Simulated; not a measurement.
# How the conductance of ZrN/AlN/HfN changes with thickness, part 7 of 7

How fast does the current through ZrN/AlN/HfN fall with each added layer? The lower electrode is ZrN rock salt(111), the upper one HfN rock salt(111); the barrier is AlN wurtzite(0001) (whole bilayers). In the first transport cell, after relaxation, the nearest pair of electrode and barrier is N–Al at 2.63 Å, at a slant, at the lower face and Hf–N at 2.12 Å, along the normal, at the upper one. All share a net of side 3.253 Å, which strains the lower electrode by +0.0 %, the upper one by +1.6 % and the barrier by +3.9 %, against typed lattice constants near PBE's. The first steps treat the bulk electrodes alone.

PBE DFT, plane waves, PAW files (the session's first sound run).

So far, transmission at the Fermi level (a spin, zone mean): step 5 (transmission over a wide range of energy) 1.8e-4; step 6 (conductance, atomic planes in the barrier 4, gap between the electrodes 7.01 Å) 0.0197; step 7 (conductance, 38 atoms) 1.9e-4; step 8 (conductance, atomic planes in the barrier 12, gap between the electrodes 16.8 Å) 1.3e-5.

### Step 12. The same cell, other settings, 38 atoms: output.transmission.temperature = 150.0

This step: PBE DFT, plane waves, PAW files; ballistic transmission by layer matching between semi-infinite leads; changed: output.transmission.temperature = 150.0.

System of this step: ZrN/AlN/HfN. The cell holds 38 atoms: 19 N, 7 Zr, 4 Al and 8 Hf. Its edges and angles: a = 3.253 Å, b = 3.253 Å, c = 62.293 Å, α = 90.0°, β = 90.0°, γ = 120.0°. Regions: left electrode, 15 atoms (8 N and 7 Zr); barrier, 8 atoms (4 N and 4 Al); right electrode, 15 atoms (8 Hf and 7 N). Vacuum lies along c.

It is meant to test how the leads' temperature enters. Where the input is shown as a difference, that is against the step before, not the twin.

Input file input.yaml:

```yaml
crystal:
  lattice:
    - [3.253, 0.0, 0.0]
    - [-1.6265, 2.8171806385, 0.0]
    - [0.0, 0.0, 62.2926916273]
  atoms:
    - { symbol: "N", position: [0.66666667, 0.33333333, 0.1123727329] }
    - { symbol: Zr, position: [0.0, 0.0, 0.1336435112] }
    - { symbol: "N", position: [0.33333333, 0.66666667, 0.1549142895] }
    - { symbol: Zr, position: [0.66666667, 0.33333333, 0.1761850678] }
    - { symbol: "N", position: [0.0, 0.0, 0.197455846] }
    - { symbol: Zr, position: [0.33333333, 0.66666667, 0.2187266243] }
    - { symbol: "N", position: [0.66666667, 0.33333333, 0.2399974026] }
    - { symbol: Zr, position: [0.0, 0.0, 0.2612681808] }
    - { symbol: "N", position: [0.33333333, 0.66666667, 0.2825389591] }
    - { symbol: Zr, position: [0.66666667, 0.33333333, 0.3038097374] }
    - { symbol: "N", position: [0.0, 0.0, 0.3250805157] }
    - { symbol: Zr, position: [0.33333333, 0.66666667, 0.3463512939] }
    - { symbol: "N", position: [0.66666667, 0.33333333, 0.3676220722] }
    - { symbol: Zr, position: [0.0, 0.0, 0.3888928505] }
    - { symbol: "N", position: [0.33333333, 0.66666667, 0.4072696871] }
    - { symbol: "N", position: [0.66666667, 0.33333333, 0.4461047291] }
    - { symbol: Al, position: [0.0, 0.0, 0.4367123173] }
    - { symbol: "N", position: [0.0, 0.0, 0.485846651] }
    - { symbol: Al, position: [0.66666667, 0.33333333, 0.4765648594] }
    - { symbol: "N", position: [0.66666667, 0.33333333, 0.5255082676] }
    - { symbol: Al, position: [0.0, 0.0, 0.5162982595] }
    - { symbol: "N", position: [0.0, 0.0, 0.5644400765] }
    - { symbol: Al, position: [0.66666667, 0.33333333, 0.5559684811] }
    - { symbol: Hf, position: [0.0, 0.0, 0.5984119982] }
    - { symbol: "N", position: [0.33333333, 0.66666667, 0.6163490082] }
    - { symbol: Hf, position: [0.66666667, 0.33333333, 0.6372165666] }
    - { symbol: "N", position: [0.0, 0.0, 0.658084125] }
    - { symbol: Hf, position: [0.33333333, 0.66666667, 0.6789516833] }
    - { symbol: "N", position: [0.66666667, 0.33333333, 0.6998192417] }
    - { symbol: Hf, position: [0.0, 0.0, 0.7206868001] }
    - { symbol: "N", position: [0.33333333, 0.66666667, 0.7415543585] }
    - { symbol: Hf, position: [0.66666667, 0.33333333, 0.7624219168] }
    - { symbol: "N", position: [0.0, 0.0, 0.7832894752] }
    - { symbol: Hf, position: [0.33333333, 0.66666667, 0.8041570336] }
    - { symbol: "N", position: [0.66666667, 0.33333333, 0.825024592] }
    - { symbol: Hf, position: [0.0, 0.0, 0.8458921503] }
    - { symbol: "N", position: [0.33333333, 0.66666667, 0.8667597087] }
    - { symbol: Hf, position: [0.66666667, 0.33333333, 0.8876272671] }
kpoints:
  mp_grid: { grid: [12, 12, 1] }
scf:
  occupations: { method: fermi_dirac, width: 0.1 }
  max_iter: 150
hamiltonian:
  xc: pbe
output:
  transmission:
    kmesh: [12, 12]
    e_range: [-2.5, 2.5]
    de: 0.1
    leads: [[6, 8], [30, 32]]
    temperature: 150.0
  dos: { projected: true, e_range: [-6, 5], de: 0.05 }
  write_potential: true
  write_density: true
  volumetric_format: npy
```

Started as:

```sh
$ dft run input.yaml --threads 4 --pin off --max-ram 12288MiB --backend cpu --events-out ev --progress --plain --runs-dir out
```

Numbers of over 12 decimals in the logs are rounded to 6 here.

What it wrote:

```text
[...]
Crystal: 38 atoms, lattice volume = 570.868 Å³
Basis set: ecut = 420 eV, 11369 PW (Γ)
Bands: 240, of which v1, the nominal top of the filled ones, is band 200 counted from 1 (199 counted from 0)
Symmetry: 6 space group operations
[...]
k-points: 19 of 144 (time reversal used)
[...]
SCF iter   1: F=—  HF=-164561.099353 eV  |F-HF|=—  |Δ(HF+E_count)|=         —  Δρ=2.41e-2  dr2=1.16e3  ethr=1.77e-3  ⟨swp⟩=7.5  Hψ=19839  notcnv=0  defer=84
[...]
SCF iter  12: F=-164557.723116 eV  HF=-164557.723117 eV  |F-HF|=6.56e-8  |Δ(HF+E_count)|=   8.61e-8  Δρ=2.85e-6  dr2=9.34e-8  ethr=2.51e-11  ⟨swp⟩=15.4  Hψ=27302  notcnv=0
SCF 1 converged in 12 iterations: F = -164557.723116 eV  dr2 = 9.34e-8
[...]
transmission: 101 of 1007 steps passed
transmission: 203 of 1007 steps passed
[...]
transmission: 1007 of 1007 steps passed
[...]
SCF converged after 12 iterations
Free energy (F): -164557.723116 eV
[...]
Internal energy: -164557.315201 eV  (E = F + TS)
E sigma→0 (E₀):  -164557.519159 eV
Entropy (-TS):   -0.407915 eV (-10.735 meV/atom)
Fermi energy:    12.830564 eV
[...]
--- Band table (eV; the first three rows and the last of 19) ---
  k-point 0: bands = [... 196 lower, 12.6761, 12.6865, 12.6865, 12.7485, 12.7774, 12.7774, 12.8754, 13.0322, ... 36 higher]
  k-point 1: bands = [... 196 lower, 12.5482, 12.6655, 12.7922, 12.8187, 12.8284, 12.9141, 12.9641, 13.0079, ... 36 higher]
  k-point 2: bands = [... 196 lower, 12.4455, 12.5647, 12.6014, 13.0640, 13.0787, 13.1961, 13.2432, 13.2572, ... 36 higher]
  k-point 18: bands = [... 196 lower, 13.3517, 13.4171, 13.4972, 13.5256, 13.5318, 13.5519, 13.7120, 13.8277, ... 36 higher]
--- Transmission ---
  basis      : 85 plane waves across, 53 finite elements along
  points     : 19, standing for a mesh of 12 x 12
[...]
channels       : 1.375000e0 a spin
[...]
slowest decay  : 0.3156 /Å at (0.3333, 0.3333)
[...]
channels       : 1.291667e0 a spin
[...]
slowest decay  : 0.2606 /Å at (0.3333, 0.3333)
  junction   : crystal 0 to crystal 1, 16.43 to 45.03 Å
    transmission   : 1.849641e-4 a spin
[...]
```

Elapsed: 4 min, on 4 threads of Arm Neoverse V2, shared host; peak memory 4.6 GiB.

This step gave:

* free energy: -164557.7231 eV
* Fermi energy: 12.83 eV
* transmission at the Fermi level (a spin, zone mean): 1.85e-4
* channels of the lower lead: 1.375
* channels of the upper lead: 1.292
* potential step in the lower lead: 12.7 meV
* potential step in the upper lead: 36.1 meV

One spin. The transmission, zone mean by energy, zero at the Fermi level:

| energy (eV) | transmission, zone mean |
| --- | --- |
| -2.50 | 0.00926 |
| -2.30 | 0.00188 |
| -2.20 | 0.0178 |
| -2.00 | 0.00103 |
| -1.80 | 3.4e-4 |
| -1.50 | 1.3e-4 |
| -1.30 | 8.5e-5 |
| -1.10 | 5.3e-5 |
| -0.80 | 3.6e-5 |
| -0.60 | 8.2e-5 |
| -0.40 | 1.2e-4 |
| -0.10 | 1.9e-4 |
| 0.00 | 1.8e-4 |
| 0.10 | 2.1e-4 |
| 0.40 | 2.1e-4 |
| 0.60 | 1.4e-4 |
| 0.80 | 1.3e-4 |
| 1.10 | 1.6e-4 |
| 1.30 | 2.5e-4 |
| 1.50 | 3.0e-4 |
| 1.80 | 9.4e-4 |
| 2.00 | 9.6e-4 |
| 2.30 | 0.00602 |
| 2.50 | 0.0358 |

One spin. Table of open channels, zone mean by energy, zero at the Fermi level:

| energy (eV) | lower lead | upper lead |
| --- | --- | --- |
| -2.50 | 0.188 | 0.271 |
| -2.30 | 0.271 | 0.312 |
| -2.00 | 0.396 | 0.396 |
| -1.80 | 0.396 | 0.521 |
| -1.50 | 0.646 | 0.729 |
| -1.30 | 0.729 | 0.729 |
| -1.10 | 0.729 | 0.812 |
| -0.80 | 0.812 | 1.02 |
| -0.60 | 1.02 | 1.10 |
| -0.40 | 1.19 | 1.20 |
| -0.10 | 1.33 | 1.29 |
| 0.00 | 1.38 | 1.29 |
| 0.10 | 1.38 | 1.38 |
| 0.40 | 1.54 | 1.42 |
| 0.60 | 1.71 | 1.67 |
| 0.80 | 1.71 | 1.67 |
| 1.10 | 1.79 | 1.79 |
| 1.30 | 1.79 | 1.71 |
| 1.50 | 1.88 | 1.88 |
| 1.80 | 1.76 | 1.72 |
| 2.00 | 2.01 | 1.98 |
| 2.30 | 2.35 | 2.27 |
| 2.50 | 2.60 | 2.52 |

Transmission over k1 and k2. At 0.0000 eV from the Fermi level.

Values in units of 1e-3, 12 rows by 12 columns:
```
0.0 0.3 0.1 0.1 0.1 0.1 0.3 0.0 0.1 0.4 0.4 0.1
0.2 0.1 1.0 0.1 0.0 0.1 1.0 0.1 0.2 0.4 0.0 0.4
0.1 0.1 0.1 0.4 0.0 0.0 0.4 0.1 0.1 0.1 0.4 0.4
0.2 0.1 0.0 0.0 0.0 0.0 0.0 0.0 0.0 0.1 0.2 0.1
0.0 0.1 0.1 0.0 0.0 0.3 0.3 0.0 0.0 0.1 0.1 0.0
0.1 0.3 1.0 0.4 0.0 0.3 2.4 0.3 0.0 0.4 1.0 0.3
0.0 0.0 0.1 0.1 0.0 0.0 0.3 0.3 0.0 0.0 0.1 0.1
0.2 0.1 0.2 0.1 0.0 0.0 0.0 0.0 0.0 0.0 0.0 0.1
0.1 0.4 0.4 0.1 0.1 0.1 0.4 0.0 0.0 0.4 0.1 0.1
0.2 0.4 0.0 0.4 0.2 0.1 1.0 0.1 0.0 0.1 1.0 0.1
0.0 0.1 0.4 0.4 0.1 0.0 0.3 0.1 0.1 0.1 0.1 0.3
0.1 0.0 0.2 0.1 0.2 0.0 0.1 0.0 0.2 0.1 0.2 0.0
```
Columns: k1 (b1) from -0.5 to 0.417; rows upwards: k2 (b2) from -0.5 to 0.417.

Open channels of the lower lead over k1 and k2. At 0.0000 eV from the Fermi level.

Ten even steps from '_' (0.00) to '@' (3.00):
```
------****--------------
--------**----------__--
****----****----****----
--******--**--******----
------****@@@@****------
----------@@@@@@--------
--------****@@@@****----
------******--**--******
**----****----****----**
----__----------**------
----------------****----
------**----------**----
```
Columns: k1 (b1) from -0.5 to 0.417; rows upwards: k2 (b2) from -0.5 to 0.417.

Open channels of the upper lead over k1 and k2. At 0.0000 eV from the Fermi level.

Ten even steps from '_' (0.00) to '@' (3.00):
```
------****--------------
--------**----------__--
****----****----****----
--******------******----
------**--****--**------
----------**@@**--------
--------**--****--**----
------******------******
**----****----****----**
----__----------**------
----------------****----
------**----------**----
```
Columns: k1 (b1) from -0.5 to 0.417; rows upwards: k2 (b2) from -0.5 to 0.417.

Projected DOS an atom over height of the atomic layer and energy from the Fermi level. Layers: N Zr N Zr N Zr N Zr N Zr N Zr N Zr N Al N Al N Al N Al N Hf N Hf N Hf N Hf N Hf N Hf N Hf N Hf; projections on atoms miss part of the total, and the computed bands can run out at the top of the range; a column is the mean of 3 neighbouring layers, the last of those left over.

Values in states/eV, 22 rows by 13 columns, each cell a mean:
```
0.02 0.09 0.10 0.12 0.03 0.02 0.03 0.08 0.08 0.15 0.10 0.16 0.06
0.25 0.60 0.48 0.81 0.46 0.18 0.21 0.39 0.28 0.65 0.37 0.63 0.30
0.35 0.88 0.52 0.85 0.53 0.20 0.27 0.45 0.44 0.84 0.50 0.83 0.63
0.55 1.27 0.77 1.23 0.68 0.10 0.10 0.41 0.66 1.04 0.68 1.20 0.96
0.37 0.99 0.74 1.16 0.54 0.07 0.04 0.31 0.51 0.85 0.52 0.85 0.75
0.26 0.73 0.52 0.78 0.40 0.06 0.02 0.28 0.42 0.69 0.44 0.66 0.67
0.20 0.61 0.36 0.57 0.37 0.04 0.01 0.23 0.34 0.49 0.34 0.47 0.76
0.19 0.58 0.31 0.52 0.33 0.03 0.01 0.26 0.30 0.51 0.29 0.48 0.62
0.16 0.50 0.33 0.48 0.24 0.02 0.01 0.32 0.21 0.45 0.31 0.41 0.48
0.25 0.44 0.27 0.44 0.20 0.01 0.01 0.41 0.24 0.38 0.24 0.35 0.71
1.41 0.34 0.26 0.37 0.14 0.01 0.01 0.32 0.22 0.34 0.23 0.29 0.85
0.76 0.26 0.18 0.28 0.09 0.01 0.01 0.23 0.17 0.27 0.18 0.29 0.69
0.58 0.21 0.16 0.19 0.08 0.01 0.01 0.19 0.19 0.18 0.14 0.21 0.48
0.61 0.12 0.10 0.12 0.29 0.17 0.09 0.13 0.16 0.16 0.11 0.22 0.28
0.37 0.15 0.08 0.14 1.09 0.75 0.72 0.12 0.09 0.11 0.08 0.13 0.08
0.02 0.04 0.04 0.08 0.73 0.72 1.17 0.27 0.06 0.08 0.06 0.07 0.03
0.09 0.14 0.24 0.13 0.53 0.54 1.06 0.58 0.06 0.05 0.06 0.04 0.02
0.49 0.48 0.56 0.38 0.38 0.38 0.70 0.55 0.15 0.16 0.25 0.13 0.09
1.04 0.69 0.78 0.71 0.78 0.37 0.59 0.59 0.45 0.44 0.61 0.45 0.44
0.76 1.34 1.93 1.37 1.27 0.28 0.42 0.44 0.76 0.57 0.72 0.60 0.92
0.46 1.17 1.37 1.22 0.79 0.29 0.42 0.54 1.65 1.38 1.68 1.32 1.47
0.26 0.55 0.53 0.48 0.50 0.61 0.53 0.46 1.39 1.09 1.44 1.11 0.78
```
Columns: height of the atomic layer (Å) from 8.33 to 54.6 (not evenly spaced); rows upwards: energy from the Fermi level (eV) from -6 to 5.

The temperature enters the conductance and not T(E) itself. This run's window or step doesn't suffice for the thermal average, so it gives no conductance.

### Step 13. The same cell, other settings, 34 atoms

This step: PBE DFT, plane waves, PAW files; ballistic transmission by layer matching between semi-infinite leads; changed: magnetization = {"spin_polarized": true}, basis.ecutwfc = "450 eV".

System of this step: ZrN/AlN/HfN. The cell holds 34 atoms: 17 N, 7 Zr, 2 Al and 8 Hf. Cell: a = 3.253 Å, b = 3.253 Å, c = 57.397 Å, α = 90.0°, β = 90.0°, γ = 120.0°. Regions: left electrode, 15 atoms (8 N and 7 Zr); barrier, 4 atoms (2 N and 2 Al); right electrode, 15 atoms (8 Hf and 7 N). Vacuum lies along c.

This run repeats an earlier one, its twin (the conductance run, 4 atomic planes between the electrodes), with three settings changed (starting moments or atoms, magnetization.spin_polarized, basis.ecutwfc; files written aside). It is meant to test how the run responds, whether spin polarisation matters and whether the cutoff is converged. Where the input is shown as a difference, that is against the step before, not the twin.

Input file input.yaml:

```yaml
crystal:
  lattice:
    - [3.253, 0.0, 0.0]
    - [-1.6265, 2.8171806385, 0.0]
    - [0.0, 0.0, 57.3968956101]
  atoms:
    - { symbol: "N", position: [0.66666667, 0.33333333, 0.1219578154], spin: 2.0 }
    - { symbol: Zr, position: [0.0, 0.0, 0.1450429321], spin: 2.0 }
    - { symbol: "N", position: [0.33333333, 0.66666667, 0.1681280488], spin: 1.0 }
    - { symbol: Zr, position: [0.66666667, 0.33333333, 0.1912131654], spin: 3.0 }
    - { symbol: "N", position: [0.0, 0.0, 0.2142982821], spin: 1.0 }
    - { symbol: Zr, position: [0.33333333, 0.66666667, 0.2373833988], spin: 2.0 }
    - { symbol: "N", position: [0.66666667, 0.33333333, 0.2604685154], spin: 1.0 }
    - { symbol: Zr, position: [0.0, 0.0, 0.2835536321], spin: 2.0 }
    - { symbol: "N", position: [0.33333333, 0.66666667, 0.3066387488], spin: 2.0 }
    - { symbol: Zr, position: [0.66666667, 0.33333333, 0.3297238654], spin: 1.0 }
    - { symbol: "N", position: [0.0, 0.0, 0.3528089821], spin: 2.0 }
    - { symbol: Zr, position: [0.33333333, 0.66666667, 0.3758940988], spin: 2.0 }
    - { symbol: "N", position: [0.66666667, 0.33333333, 0.3989792154], spin: 3.0 }
    - { symbol: Zr, position: [0.0, 0.0, 0.4220643321], spin: 3.0 }
    - { symbol: "N", position: [0.33333333, 0.66666667, 0.442008662], spin: 3.0 }
    - { symbol: "N", position: [0.66666667, 0.33333333, 0.4841562253], spin: 2.0 }
    - { symbol: Al, position: [0.0, 0.0, 0.4739626669], spin: 1.0 }
    - { symbol: "N", position: [0.0, 0.0, 0.5272880229], spin: 2.0 }
    - { symbol: Al, position: [0.66666667, 0.33333333, 0.518093824], spin: 2.0 }
    - { symbol: Hf, position: [0.0, 0.0, 0.5641576554], spin: 3.0 }
    - { symbol: "N", position: [0.33333333, 0.66666667, 0.5836246426], spin: 3.0 }
    - { symbol: Hf, position: [0.66666667, 0.33333333, 0.6062721458], spin: 3.0 }
    - { symbol: "N", position: [0.0, 0.0, 0.6289196491], spin: 1.0 }
    - { symbol: Hf, position: [0.33333333, 0.66666667, 0.6515671523], spin: 1.0 }
    - { symbol: "N", position: [0.66666667, 0.33333333, 0.6742146555], spin: 1.0 }
    - { symbol: Hf, position: [0.0, 0.0, 0.6968621588], spin: 3.0 }
    - { symbol: "N", position: [0.33333333, 0.66666667, 0.719509662], spin: 1.0 }
    - { symbol: Hf, position: [0.66666667, 0.33333333, 0.7421571652], spin: 3.0 }
    - { symbol: "N", position: [0.0, 0.0, 0.7648046684], spin: 2.0 }
    - { symbol: Hf, position: [0.33333333, 0.66666667, 0.7874521717], spin: 2.0 }
    - { symbol: "N", position: [0.66666667, 0.33333333, 0.8100996749], spin: 1.0 }
    - { symbol: Hf, position: [0.0, 0.0, 0.8327471781], spin: 2.0 }
    - { symbol: "N", position: [0.33333333, 0.66666667, 0.8553946814], spin: 1.0 }
    - { symbol: Hf, position: [0.66666667, 0.33333333, 0.8780421846], spin: 1.0 }
kpoints:
  mp_grid: { grid: [12, 12, 1] }
scf:
  occupations: { method: fermi_dirac, width: 0.1 }
  max_iter: 150
hamiltonian:
  xc: pbe
output:
  transmission:
    kmesh: [30, 30]
    e_range: [-0.26, 0.27]
    de: 0.0375
    leads: [[6, 8], [26, 28]]
magnetization:
  spin_polarized: true
basis:
  ecutwfc: "450 eV"
```

What it wrote:

```text
Error: inconsistent input (output.transmission.leads, crystal): the sites of the lead [6, 8] differ in their species, or no multiple of their step up to half the cell repeats the moments and Hubbard potentials there.
List the leads and leave barriers out. Name each by two sites of one ion a step apart, counted from 0. A search, which can't tell a lead from a barrier or a film with its gap, finds:
  [0, 0]  N17Zr7Al2Hf8, period 57.3969 Å from a height of 0.19 Å
```

Wall time 0.06 s (4 threads); peak memory 0.091 GiB.

The input was rejected at the start.

The program's message: “Error: inconsistent input (output.transmission.leads, crystal): the sites of the lead [6, 8] differ in their species, or no multiple of their step up to half the cell repeats the moments and Hubbard p …”

### Step 14. What came out

```json
{
  "1/G at 7.01 Å gap": "0.0600 Ω um²",
  "1/G at 21.7 Å gap": "4185 Ω um²",
  "decay constant β": "0.74 Å⁻¹"
}
```

In words: A fit of ln G against d gives β = 0.74 Å⁻¹, and step by step the slopes are 0.95, 0.54 and 0.78 Å⁻¹. They differ by more than a fifth, so the fit is an average; how much of this is a real bend and how much error of the runs wasn't traced. At the Fermi level the layers of the barrier in the wide-window run (8 planes) hold from 0.0041 to 0.26 states an eV and atom. The program's largest error estimate on these conductances is 48 %, from the leads' potential steps, in the run that gave 1.1e10 S/m². In 4 of these 4 runs a lead's potential steps by more than 25 meV, which the program flags as too much. No spin-orbit coupling, phonons, disorder or image charges enter; the interfaces are ordered, one cell wide and lattice-matched by strain. Semilocal gaps are too small, which can bring a band edge of the barrier nearer to the Fermi level than it is.

[Logs are printed without paths, hosts, clocks, repeated set-up lines and the standing remarks that a program may print on its own settings, such as how far it seeks lower states.]

[Hosts, paths, dates, database ids (printed as entryN), source tags and the programs' standing remarks are cut or masked in the printed files.]
